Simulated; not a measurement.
## Simulated STM of Al(110)-(3x1)-Cu surface alloy

What would an STM show on Al(110)-(3x1)-Cu surface alloy at several biases?

Method: plane-wave DFT, PBE, built-in PAW, in the first sound run; inputs show where later runs differ.

Most raw output is cut from this account.

### 1. The structure

The cell holds 15 atoms: 14 Al and 1 Cu. Cell: a = 4.050 Å, b = 8.591 Å, c = 23.204 Å, α = 90.0°, β = 90.0°, γ = 90.0°. Vacuum lies along c.

Structure file:

```cif
data_structure
_symmetry_space_group_name_H-M 'P 1'
_symmetry_Int_Tables_number 1
_cell_length_a 4.0500
_cell_length_b 8.5913
_cell_length_c 23.2036
_cell_angle_alpha 90.000
_cell_angle_beta 90.000
_cell_angle_gamma 90.000
_cell_volume 807.37
loop_
_atom_site_label
_atom_site_type_symbol
_atom_site_fract_x
_atom_site_fract_y
_atom_site_fract_z
_atom_site_occupancy
Al1 Al 0.00000 0.00000 0.36632 1
Al2 Al 0.00000 0.33333 0.36632 1
Al3 Al 0.00000 0.66667 0.36632 1
Al4 Al 0.50000 0.16667 0.42803 1
Al5 Al 0.50000 0.50000 0.42803 1
Al6 Al 0.50000 0.83333 0.42803 1
Al7 Al 0.00000 0.00000 0.48974 1
Al8 Al 0.00000 0.33333 0.48974 1
Al9 Al 0.00000 0.66667 0.48974 1
Al10 Al 0.50000 0.16667 0.55145 1
Al11 Al 0.50000 0.50000 0.55145 1
Al12 Al 0.50000 0.83333 0.55145 1
Al13 Al 0.00000 0.00000 0.61316 1
Al14 Al 0.00000 0.33333 0.61316 1
Cu15 Cu 0.00000 0.66667 0.63368 1
```

### 2. Relaxing the slab

The structure is relaxed first, because levels and dipoles at a surface follow the positions of the outer atoms.

input.yaml

```yaml
crystal:
  lattice:
    - [4.05, 0.0, 0.0]
    - [0.0, 8.5913473914, 0.0]
    - [0.0, 0.0, 23.2035649276]
  atoms:
    - { symbol: Al, position: [0.0, 0.0, 0.3663230209] }
    - { symbol: Al, position: [0.0, 0.33333333, 0.3663230209] }
    - { symbol: Al, position: [0.0, 0.66666667, 0.3663230209] }
    - { symbol: Al, position: [0.5, 0.16666667, 0.4280329882] }
    - { symbol: Al, position: [0.5, 0.5, 0.4280329882] }
    - { symbol: Al, position: [0.5, 0.83333333, 0.4280329882] }
    - { symbol: Al, position: [0.0, 0.0, 0.4897429554] }
    - { symbol: Al, position: [0.0, 0.33333333, 0.4897429554] }
    - { symbol: Al, position: [0.0, 0.66666667, 0.4897429554] }
    - { symbol: Al, position: [0.5, 0.16666667, 0.5514529227] }
    - { symbol: Al, position: [0.5, 0.5, 0.5514529227] }
    - { symbol: Al, position: [0.5, 0.83333333, 0.5514529227] }
    - { symbol: Al, position: [0.0, 0.0, 0.6131628899] }
    - { symbol: Al, position: [0.0, 0.33333333, 0.6131628899] }
    - { symbol: Cu, position: [0.0, 0.66666667, 0.6336769791] }
kpoints:
  mp_grid: { grid: [7, 4, 1] }
hamiltonian:
  xc: pbe
scf:
  occupations: { method: fermi_dirac, width: 0.1 }
  convergence: { dr2_threshold: 1.0e-08 }
efield:
  axis: 3
  dipole_correction: true
  ramp_position: 0.97
  ramp_width: 0.06
relax:
  f_tol: 0.015
  max_steps: 90
  constraints: [{ sites: [0, 1, 2, 3, 4, 5] }]
output:
  write_potential: true
  write_density: true
  volumetric_format: npy
```

Started as:

```console
$ dft run input.yaml --threads 4 --pin off --max-ram 6144MiB --backend cpu --events-out ev --progress --plain --runs-dir out
```

Elapsed: 48 s, on 4 threads of Intel Xeon Platinum 8488C (Sapphire Rapids), shared host; peak memory 1.4 GiB; 3 min of CPU time.

Step by step:

```
step  energy less that of the first step (eV)  largest force component (eV/Å)
   1                                   0.0000                          1.2911
   2                                  -0.3337                          1.2557
   3                                  -0.6075                          1.1328
   4                                  -0.8226                          0.8577
   5                                  -0.9580                          0.3867
   6                                  -1.0201                          0.0424
   7                                  -1.0206                          0.0072
```

Forces are held to the 4 operations that the run works with; a distortion that breaks them can't arise in this run.

The atoms that moved most (Å):

```
atom     dx      dy      dz  length
Cu15  0.000   0.000  -0.985   0.985
Al14  0.000   0.030  -0.162   0.164
Al13  0.000  -0.030  -0.162   0.164
 Al9  0.000   0.000  -0.094   0.094
Al11  0.000   0.036   0.066   0.076
Al12  0.000  -0.036   0.066   0.076
 Al8  0.000   0.013  -0.056   0.057
 Al7  0.000  -0.013  -0.056   0.057
```

Numbers from this step:

```yaml
energy_at_zero_smearing: -14146.1588 eV
work_function_upper_face: 4.174 eV
work_function_lower_face: 4.018 eV
dipole_along_the_normal: -0.02997 e·Å
step_between_the_vacuum_levels: 0.1559 eV
```

The relaxation took 7 steps and lowered the energy by 1.0 eV; the largest force on the free atoms ends at 0.0072 eV/Å.

The work function of the upper face is 4.17 eV.

### 3. Band densities for the images

This step: plane-wave DFT, PBE, built-in PAW; Tersoff-Hamann images.

In the Tersoff-Hamann model the current follows the density of the states between the Fermi level and the bias, at the tip's place. That density is a faint tail, so the mesh is dense, empty bands are added and converged tightly, and narrow windows give the spectrum.

input.yaml

```yaml
crystal:
  lattice:
    - [4.05, 0.0, 0.0]
    - [0.0, 8.5913473914, 0.0]
    - [0.0, 0.0, 23.2035649276]
  atoms:
    - { symbol: Al, position: [0.0, 1.7e-09, 0.3663230209] }
    - { symbol: Al, position: [0.0, 0.3333333317, 0.3663230209] }
    - { symbol: Al, position: [0.0, 0.6666666667, 0.3663230209] }
    - { symbol: Al, position: [0.5, 0.1666666667, 0.4280329882] }
    - { symbol: Al, position: [0.5, 0.5000000017, 0.4280329882] }
    - { symbol: Al, position: [0.5, 0.8333333317, 0.4280329882] }
    - { symbol: Al, position: [0.0, -0.0015621045, 0.4873353728] }
    - { symbol: Al, position: [0.0, 0.3348954379, 0.4873353728] }
    - { symbol: Al, position: [0.0, 0.6666666667, 0.4856733287] }
    - { symbol: Al, position: [0.5, 0.1666666667, 0.5495005046] }
    - { symbol: Al, position: [0.5, 0.50420455, 0.5543115274] }
    - { symbol: Al, position: [0.5, 0.8291287833, 0.5543115274] }
    - { symbol: Al, position: [0.0, -0.0034388564, 0.6061924925] }
    - { symbol: Al, position: [0.0, 0.3367721897, 0.6061924925] }
    - { symbol: Cu, position: [0.0, 0.6666666667, 0.5912118902] }
kpoints:
  mp_grid: { grid: [16, 8, 1] }
hamiltonian:
  xc: pbe
scf:
  occupations: { method: fermi_dirac, width: 0.05 }
  convergence: { dr2_threshold: 1.0e-09 }
  n_extra_bands: 30
efield:
  axis: 3
  dipole_correction: true
  ramp_position: 0.97
  ramp_width: 0.06
output:
  band_densities:
    - { e_range: [-0.3, 0] }
    - { e_range: [-1.0, 0] }
    - { e_range: [-2.0, 0] }
    - { e_range: [0, 0.3] }
    - { e_range: [0, 1.0] }
    - { e_range: [0, 2.0] }
    - { e_range: [-2.0, -1.8] }
    - { e_range: [-1.8, -1.6] }
    - { e_range: [-1.6, -1.4] }
    - { e_range: [-1.4, -1.2] }
    - { e_range: [-1.2, -1.0] }
    - { e_range: [-1.0, -0.8] }
    - { e_range: [-0.8, -0.6] }
    - { e_range: [-0.6, -0.4] }
    - { e_range: [-0.4, -0.2] }
    - { e_range: [-0.2, 0.0] }
    - { e_range: [0.0, 0.2] }
    - { e_range: [0.2, 0.4] }
    - { e_range: [0.4, 0.6] }
    - { e_range: [0.6, 0.8] }
    - { e_range: [0.8, 1.0] }
    - { e_range: [1.0, 1.2] }
    - { e_range: [1.2, 1.4] }
    - { e_range: [1.4, 1.6] }
    - { e_range: [1.6, 1.8] }
    - { e_range: [1.8, 2.0] }
  band_residual_tolerance: 0.0001
  dos: { projected: true, e_range: [-5, 4] }
  write_potential: true
  write_density: true
  volumetric_format: npy
```

Elapsed: 54 s, on 4 threads; peak memory 3 GiB.

This step gave:

```
energy at zero smearing        : -14146.1775 eV
work function, upper face      : 4.206 eV
work function, lower face      : 4.036 eV
dipole along the normal        : -0.03267 e·Å
decay constant at -0.3 V       : 1.051 Å⁻¹
decay constant at -1 V         : 1.097 Å⁻¹
decay constant at -2 V         : 1.147 Å⁻¹
decay constant at +0.3 V       : 1.085 Å⁻¹
decay constant at +1 V         : 1.032 Å⁻¹
decay constant at +2 V         : 1.009 Å⁻¹
step between the vacuum levels : 0.1699 eV
```

Tip height over the top atom over a1 and a2. Constant current at the density 2.382e-05 e/Å^3, sample bias +0.3 V.

Ten even steps from '0' (2.86 Å) to '9' (3.75 Å), each cell a mean:
```
999999988887777777778888999999
999999998887777777778889999999
999999988887777777778888999999
999988887777666666677778888999
888888777666655555666677788888
777777766655555555555666777777
777776666555444444455566667777
777776666555444444455566667777
777777766665555555556666777777
888888777766665556666777788888
999988888777666666677788888999
999999988887777777778888999999
999999998887777777778889999999
999999988877777777777888999999
888888877766666666666777888888
777776666555444444455566667777
555544443332222222223334444555
333322221110000000001112222333
333322221110000000001112222333
555554444333222222233344445555
777776666555544444555566667777
888888877776666666667777888888
```
Columns: a1 from 0 to 0.967; rows upwards: a2 from 0 to 0.967.

Tip height over the top atom over a1 and a2. Constant current at the density 1.585e-04 e/Å^3, sample bias +1 V.

Ten even steps from '_' (3.06 Å) to '@' (3.71 Å), each cell a mean:
```
@@@@@@@@@@@@%%%%%%%%######################%%%%%%%%@@@@@@@@@@
%%%%%%%%%%%%%%########******************########%%%%%%%%%%%%
############********++++++++++++++++++++++********##########
++++++++++++++========------------------========++++++++++++
========----------::::::::::......::::::::::----------======
--::::::::::::::........______________........::::::::::::::
::::::::::........__________________________........::::::::
::::::::::........__________________________........::::::::
------::::::::::..........__________..........::::::::::----
==========--------::::::::::::..::::::::::::--------========
++++++++++++++========------------------========++++++++++++
##############******++++++++++++++++++++++******############
%%%%%%%%%%%%%%########******************########%%%%%%%%%%%%
@@@@@@@@@@@@%%%%%%%%######################%%%%%%%%@@@@@@@@@@
@@@@@@@@@@@@@@@@%%%%%%##################%%%%%%@@@@@@@@@@@@@@
@@@@@@@@@@@@@@%%%%%%%%##################%%%%%%%%@@@@@@@@@@@@
@@@@@@@@%%%%%%%%%%##########******##########%%%%%%%%%%@@@@@@
%%%%%%%%%%%%%%##########**************##########%%%%%%%%%%%%
%%%%%%%%%%%%%%##########**************##########%%%%%%%%%%%%
@@@@@@@@@@%%%%%%%%##########******##########%%%%%%%%@@@@@@@@
@@@@@@@@@@@@@@%%%%%%%%##################%%%%%%%%@@@@@@@@@@@@
@@@@@@@@@@@@@@@@%%%%%%##################%%%%%%@@@@@@@@@@@@@@
```
Columns: a1 from 0 to 0.967; rows upwards: a2 from 0 to 0.967.

Tip height over the top atom over a1 and a2. Constant current at the density 3.884e-04 e/Å^3, sample bias +2 V.

Ten even steps from '0' (3.13 Å) to '9' (3.75 Å), each cell a mean:
```
999998877665554445556677889999
888887776655444444455667778888
777766655443333233334455666777
555554443322211111222334445555
444433332211100000111223333444
333332221110000000001112223333
333222211100000000000111222233
333222211100000000000111222233
333332221110000000001112223333
444443332211100000111223334444
555555443332211111223334455555
777776655544333333344555667777
888887776655444444455667778888
999998877766555455566777889999
999999887766555555566778899999
999998887766554445566778889999
999888777655544444555677788899
888887776654443334445667778888
888887776655443334455667778888
999888777665544444556677788899
999998887766555455566778889999
999999887766555555566778899999
```
Columns: a1 from 0 to 0.967; rows upwards: a2 from 0 to 0.967.

Tip height over the top atom over a1 and a2. Constant current at the density 9.905e-05 e/Å^3, sample bias -1 V.

Values in Å, 12 rows by 16 columns, each cell a mean:
```
3.69 3.68 3.65 3.61 3.56 3.50 3.44 3.40 3.39 3.42 3.47 3.53 3.58 3.63 3.66 3.68
3.57 3.55 3.52 3.48 3.42 3.35 3.28 3.23 3.22 3.25 3.31 3.38 3.45 3.50 3.54 3.56
3.40 3.38 3.35 3.30 3.23 3.15 3.07 3.01 3.00 3.04 3.11 3.19 3.26 3.32 3.37 3.39
3.30 3.28 3.25 3.20 3.13 3.04 2.96 2.90 2.88 2.92 3.00 3.08 3.16 3.22 3.27 3.29
3.33 3.31 3.28 3.23 3.16 3.08 2.99 2.93 2.91 2.95 3.03 3.11 3.19 3.25 3.30 3.32
3.46 3.45 3.41 3.36 3.30 3.23 3.15 3.09 3.08 3.12 3.19 3.26 3.33 3.39 3.43 3.45
3.62 3.61 3.58 3.54 3.48 3.42 3.36 3.31 3.30 3.33 3.39 3.45 3.51 3.56 3.60 3.62
3.72 3.71 3.68 3.64 3.59 3.54 3.48 3.44 3.44 3.46 3.51 3.56 3.62 3.66 3.70 3.72
3.74 3.73 3.71 3.67 3.63 3.58 3.53 3.49 3.49 3.51 3.55 3.60 3.65 3.69 3.72 3.74
3.73 3.72 3.70 3.66 3.62 3.57 3.52 3.49 3.48 3.51 3.54 3.59 3.64 3.68 3.71 3.73
3.74 3.73 3.70 3.67 3.62 3.57 3.53 3.49 3.49 3.51 3.55 3.60 3.64 3.69 3.72 3.73
3.74 3.73 3.71 3.67 3.62 3.57 3.52 3.48 3.48 3.50 3.54 3.59 3.65 3.69 3.72 3.74
```
Columns: a1 from 0 to 0.967; rows upwards: a2 from 0 to 0.967.

Density over a1 and a2. Constant height 3.5 Å over the top atom, sample bias +0.3 V.

Ten even steps from '0' (0.65 × 1e-5 e/Å³) to '9' (4.27 × 1e-5 e/Å³), each cell a mean:
```
999988776655544444555667788999
999998877665555555556677889999
999888776655544444555667788899
777776665554444444445556667777
666665554443333333334445556666
555554444333332223333344445555
554444433333222222233333444445
555444433333222222233333444455
555555444333332223333344455555
666665554444333333344445556666
777776665554444444445556667777
999888776655554445555667788899
999998877665555555556677889999
999988776655544444555667788999
777766655444333333344455666777
555444433322222222222333444455
222222111111000000011111122222
111100000000000000000000000111
111100000000000000000000000111
222222211111110001111111222222
555544433332222222223333444555
777776655444333333344455667777
```
Columns: a1 from 0 to 0.967; rows upwards: a2 from 0 to 0.967.

Table of local density of states 4 A over the top atom by energy, zero at the Fermi level; values in e/(Å³ eV):

```
energy (eV)  mean over the cell  over Cu (atom 15)  over Al (atom 13)
      -1.90              7.4e-6             7.6e-6             1.1e-5
      -1.70              1.2e-5             1.1e-5             2.0e-5
      -1.50              1.1e-5             7.7e-6             2.5e-5
      -1.30              6.9e-6             5.0e-6             1.1e-5
      -1.10              7.2e-6             6.4e-6             1.3e-5
      -0.90              8.4e-6             1.2e-5             1.4e-5
      -0.70              9.5e-6             8.9e-6             1.6e-5
      -0.50              3.6e-5             1.8e-5             6.3e-5
      -0.30              6.3e-5             2.6e-5             1.0e-4
      -0.10              4.9e-5             3.7e-5             6.9e-5
       0.10              1.9e-5             1.8e-5             2.7e-5
       0.30              3.1e-5             3.2e-5             4.1e-5
       0.50              5.2e-5             2.2e-5             7.7e-5
       0.70              6.7e-5             1.6e-5             1.1e-4
       0.90              1.2e-4             8.0e-5             1.7e-4
       1.10              9.1e-5             7.9e-5             1.5e-4
       1.30              1.1e-4             8.6e-5             2.0e-4
       1.50              7.5e-5             7.6e-5             1.2e-4
       1.70              7.7e-5             6.1e-5             1.3e-4
       1.90              7.7e-5             4.3e-5             1.2e-4
```

States from -1 to 0 eV. Planar mean of the window's density against height over the top atom:

```
height over the top atom (Å)  planar mean of the window's density (e/Å³)
                        1.50                                     0.00621
                        1.75                                     0.00389
                        2.00                                     0.00237
                        2.25                                     0.00142
                        2.50                                      8.4e-4
                        2.75                                      5.0e-4
                        3.00                                      2.9e-4
                        3.25                                      1.7e-4
                        3.50                                      9.9e-5
                        3.75                                      5.7e-5
                        4.00                                      3.3e-5
                        4.25                                      1.9e-5
                        4.50                                      1.1e-5
                        4.75                                      6.3e-6
                        5.00                                      3.6e-6
                        5.25                                      2.1e-6
                        5.50                                      1.2e-6
                        5.75                                      6.8e-7
                        6.00                                      3.9e-7
                        6.25                                      2.2e-7
                        6.50                                      1.3e-7
                        6.75                                      7.4e-8
                        7.00                                      4.3e-8
                        7.25                                      2.5e-8
```

Projected DOS per atom over height of the atomic layer and energy from the Fermi level. Layers: Al3 Al3 Al3 Al3 Al2Cu from below.

Ten even steps from '0' (0.28 states/eV) to '9' (3.29 states/eV), each cell a mean:
```
10000
00000
00000
00000
10000
10000
10000
10000
00000
00000
00000
00000
00000
00000
00000
00001
00002
00009
00007
00001
00000
00000
```
Columns: height of the atomic layer (Å) from 8.5 to 13.9 (not evenly spaced); rows upwards: energy from the Fermi level (eV) from -4.97 to 3.92.

Band density in the cb plane at fractional x = 0.000, with atoms of Al and Cu within 0.2 Å of it.

Values in units of 1e-2 Å⁻³, 12 rows by 16 columns, each cell a mean:
```
0.0 0.4 1.4 0.5 0.8 0.8 0.7 1.0 0.5 1.1 0.7 0.1 0.0 0.0 0.0 0.0
0.0 0.2 0.7 0.6 0.5 0.8 1.0 0.6 0.6 1.0 0.4 0.1 0.0 0.0 0.0 0.0
0.0 0.2 0.6 0.6 0.6 0.8 0.9 0.5 0.6 0.6 0.2 0.0 0.0 0.0 0.0 0.0
0.0 0.2 0.9 0.3 0.9 0.7 0.4 0.6 6.0 1.1 0.2 0.0 0.0 0.0 0.0 0.0
0.0 0.2 0.8 0.4 0.8 0.8 0.6 0.6 3.5 0.9 0.2 0.0 0.0 0.0 0.0 0.0
0.0 0.2 0.6 0.5 0.5 0.8 0.9 0.5 0.5 0.7 0.3 0.0 0.0 0.0 0.0 0.0
0.0 0.2 0.9 0.7 0.6 0.8 1.0 0.7 0.6 1.1 0.5 0.1 0.0 0.0 0.0 0.0
0.0 0.4 1.5 0.4 0.9 0.8 0.5 1.2 0.5 1.0 0.8 0.1 0.0 0.0 0.0 0.0
0.1 0.4 1.5 0.5 0.9 0.8 0.7 1.0 0.6 1.1 0.7 0.1 0.0 0.0 0.0 0.0
0.0 0.3 1.0 0.6 0.6 0.8 1.0 0.6 0.6 1.0 0.5 0.1 0.0 0.0 0.0 0.0
0.0 0.3 1.1 0.7 0.7 0.8 1.0 0.7 0.6 1.1 0.6 0.1 0.0 0.0 0.0 0.0
0.1 0.5 1.6 0.4 0.9 0.7 0.5 1.2 0.6 1.0 0.8 0.1 0.0 0.0 0.0 0.0
```
Columns run along c (16.0 Å, from fractional 0.23 to 0.92 of the cell), rows up along b (8.6 Å). Atoms in or near the plane, at fractional coordinates: Al at (0.37, 0.00), Al at (0.37, 0.33), Al at (0.37, 0.67), Al at (0.49, 0.00), Al at (0.49, 0.33), Al at (0.49, 0.67), Al at (0.61, 0.00), Al at (0.61, 0.34), Cu at (0.59, 0.67).

Band density in the cb plane at fractional x = 0.000, with atoms of Al and Cu within 0.2 Å of it.

Ten steps, logarithmic in the rise over the least value, from '0' (0.00 Å⁻³) to '9' (0.68 Å⁻³), each cell a mean:
```
00011344212333331134433212443210000000000000
00001234322333333333332233432110000000000000
00001233332222333333222334332100000000000000
00001123322222233332222233321100000000000000
00001223332222333332222233221000000000000000
00001233322333333333223433321000000000000000
00001233212333321123225874321000000000000000
00001233212333321123227985321000000000000000
00001233222333332233225764321000000000000000
00001233332333333333223333221000000000000000
00001123332222333332222233221000000000000000
00001123322222233332222233322100000000000000
00001233332222333333222334432100000000000000
00001234322333332233333223443110000000000000
00011344212333321124433212443210000000000000
00012344212333321124433212343210000000000000
00001234322333332233333223432110000000000000
00001233332222333333222233332100000000000000
00001223332222233332222233322100000000000000
00001223332222233332222233332100000000000000
00001233332222333333332333332100000000000000
00011234322333332233333223433110000000000000
00012344212333321124443212343210000000000000
```
Columns run along c (16.0 Å, from fractional 0.23 to 0.92 of the cell), rows up along b (8.6 Å). Atoms in or near the plane, at fractional coordinates: Al at (0.37, 0.00), Al at (0.37, 0.33), Al at (0.37, 0.67), Al at (0.49, 0.00), Al at (0.49, 0.33), Al at (0.49, 0.67), Al at (0.61, 0.00), Al at (0.61, 0.34), Cu at (0.59, 0.67).

[end of part 1 of 2]

[Logs are printed without paths, hosts, clocks, repeated set-up lines and the standing remarks that a program may print on its own settings, such as how far it seeks lower states.]

[Hosts, paths, dates, database ids (printed as entryN), source tags and the programs' standing remarks are cut or masked in the printed files.]
